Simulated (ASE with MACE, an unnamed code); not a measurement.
# Adsorption of trimethylaluminium on Cu(111): energy and structure

How much energy does the adsorption of trimethylaluminium on Cu(111) release or cost, and how far does that hang on the level of theory?

Calculated with the unnamed code: Kohn-Sham DFT, PBE+D3(BJ), PAW (set soft_2), plane waves; cutoff 420 eV, fermi-dirac smearing of 0.1 eV (for the slabs). Every cell is relaxed with this functional, then solved at fixed geometry with r2SCAN+D4. Cutoffs: 420 eV for PBE+D3(BJ); 500 eV for r2SCAN+D4.

**The cells**

The cell holds 36 atoms: 36 Cu. Cell: a = 7.711 Å, b = 7.711 Å, c = 22.296 Å, α = 90.0°, β = 90.0°, γ = 60.0°. It derives from Cu (Cu(111)). The starting structure: Fcc Cu(111), 3 x 3 cells, four layers (lattice constants typed as starting values near PBE's), about 15 Å of vacuum, lower atoms held. Vacuum lies along c. 18 atoms are held.

- Trimethylaluminium on Cu(111): one whole molecule of trimethylaluminium lowered over a top site, eased by MACE.

Molecules sit alone in boxes of 15 to 16 Å, at Γ at every level, with a smearing of 0.01 eV.

The input of the single point on the relaxed bare surface:

```yaml
crystal:
  lattice:
    - [7.711, 0.0, 0.0]
    - [3.8555, 6.67792, 0.0]
    - [0.0, 0.0, 22.296]
  atoms:
    - { symbol: Cu, position: [0.0, 0.0, 0.04485] }
    - { symbol: Cu, position: [0.33333, 0.0, 0.04485] }
    - { symbol: Cu, position: [0.66667, 0.0, 0.04485] }
    - { symbol: Cu, position: [0.0, 0.33333, 0.04485] }
    [... 30 atom lines left out ...]
    - { symbol: Cu, position: [0.33333, 0.66667, 0.32134] }
    - { symbol: Cu, position: [0.66667, 0.66667, 0.32134] }
kpoints:
  mp_grid: { grid: [3, 3, 1] }
hamiltonian:
  xc: pbe
  dispersion: d3bj
scf:
  occupations: { method: fermi_dirac, width: 0.1 }
output:
  forces: true
  populations: true
  dos:
    method: { smearing: { sigma: 0.08 } }
    de: 0.1
    projected:
      site_lists:
        Cu: [Cu]
        slab: [... 36 sites ...]
  eigenvalues: true
  write_density: true
  write_potential: true
  volumetric_format: npy
```

```
                         cell     formula  k-mesh  relaxation steps  gain on relaxing (eV)  free energy, PBE+D3(BJ) (eV)  time of its runs on this page
                      Cu(111)        Cu36   3×3×1                 3                   0.16                   -238513.740                           18 s
trimethylaluminium on Cu(111)  AlCu36H9C3   3×3×1                27                   0.80                   -239950.154                           62 s
           trimethylaluminium      AlH9C3   1×1×1                 5                   0.04                     -1435.052                           11 s
```

**Reaction energies**

Products less reactants, from the free energies above and their like at the other levels, in eV; negative values release energy:

| change | PBE+D3(BJ) | r2SCAN+D4 |
| --- | --- | --- |
| adsorption of trimethylaluminium | -1.36 | -1.12 |

Worked for the first row at PBE+D3(BJ): (-239950.154) − (-238513.740) − (-1435.052) = -1.361 eV (from unrounded energies).

**What the relaxations did**

Bonds are pairs closer than 1.18 times the sum of covalent radii; a bond counts as made or broken only if it crosses from under that bound to over 1.3 times, or back. All concern the added atoms.

| cell | bonds to the surface at the end | nearest contact (Å) | made in DFT | broken in DFT | largest move (Å) |
| --- | --- | --- | --- | --- | --- |
| trimethylaluminium on Cu(111) | 3 Al–Cu | Al–Cu 2.64 | 3 Al–Cu | none | 2.65 |

**Findings**

The change releases 1.36 eV at PBE+D3(BJ). The molecule stays whole and bonds to the surface (its most stretched bond, Al–C, goes from 1.97 Å in the gas to 2.02 Å). At the same geometries the levels give -1.36 (PBE+D3(BJ)) to -1.12 eV (r2SCAN+D4).

Limits: These are static energies with no barriers, zero-point energy or heat. Where a gas molecule is taken up, its entropy is lost, which at room temperature and above is worth several tenths of an eV to over 1 eV a molecule and isn't counted. All slabs, the starting one too, were first eased by a machine-learned potential, and one starting arrangement a cell was relaxed; others may lie lower. Only one face is changed, and the cells carry no dipole correction. Levels with D3 or D4 differ in the size of their dispersion terms as well as in the functional. The reference for trimethylaluminium is the monomer, though the vapour holds dimers; counting from a dimer would weaken the binding by some tenths of an eV. Pairwise D3 takes no account of screening in a metal. In some runs the program notes that positions were snapped to a detected symmetry and the exchange-correlation potential is rough where the density is thin.

Measured cost of this study's runs, whether or not they are used above, on shared hosts:

| program | run | level | formula | atoms | k-mesh | cutoff | hardware | wall time |
| --- | --- | --- | --- | --- | --- | --- | --- | --- |
| unnamed code | SCF | PBE+D3(BJ) | Cu | 36 | 3×3×1 | 420 eV | 1 × NVIDIA H100 80GB HBM3 with 9 threads of AMD EPYC 7R13 (Zen 3) | 2.5 s |
| unnamed code | relaxation of atoms | PBE+D3(BJ) | Cu | 36 | 3×3×1 | 420 eV | 1 × NVIDIA H100 80GB HBM3 with 9 threads of AMD EPYC 7R13 (Zen 3) | 4.7 s |
| unnamed code | SCF and DOS | PBE+D3(BJ) | Cu | 36 | 3×3×1 | 420 eV | 1 × NVIDIA H100 80GB HBM3 with 9 threads of AMD EPYC 7R13 (Zen 3) | 5.2 s |
| unnamed code | relaxation of atoms | PBE+D3(BJ) | AlCu36H9C3 | 49 | 3×3×1 | 420 eV | 1 × NVIDIA H100 80GB HBM3 with 9 threads of AMD EPYC 7R13 (Zen 3) | 52 s |
| unnamed code | SCF and DOS | PBE+D3(BJ) | AlCu36H9C3 | 49 | 3×3×1 | 420 eV | 1 × NVIDIA H100 80GB HBM3 with 9 threads of AMD EPYC 7R13 (Zen 3) | 5.5 s |
| unnamed code | relaxation of atoms | PBE+D3(BJ) | AlH9C3 | 13 | 1×1×1 | 420 eV | 1 × NVIDIA H100 80GB HBM3 with 9 threads of AMD EPYC 7R13 (Zen 3) | 4.5 s |
| unnamed code | SCF and DOS | PBE+D3(BJ) | AlH9C3 | 13 | 1×1×1 | 420 eV | 1 × NVIDIA H100 80GB HBM3 with 9 threads of AMD EPYC 7R13 (Zen 3) | 2.3 s |
| unnamed code | SCF | r2SCAN+D4 | Cu | 36 | 3×3×1 | 500 eV | 1 × NVIDIA H100 80GB HBM3 with 9 threads of AMD EPYC 7R13 (Zen 3) | 6 s |
| unnamed code | SCF | r2SCAN+D4 | AlCu36H9C3 | 49 | 3×3×1 | 500 eV | 1 × NVIDIA H100 80GB HBM3 with 9 threads of AMD EPYC 7R13 (Zen 3) | 5 s |
| unnamed code | SCF | r2SCAN+D4 | AlH9C3 | 13 | 1×1×1 | 500 eV | 1 × NVIDIA H100 80GB HBM3 with 9 threads of AMD EPYC 7R13 (Zen 3) | 4.1 s |

[Logs are printed without paths, hosts, clocks, repeated set-up lines and the standing remarks that a program may print on its own settings, such as how far it seeks lower states.]

[Hosts, paths, dates, database ids (printed as entryN), source tags and the programs' standing remarks are cut or masked in the printed files.]
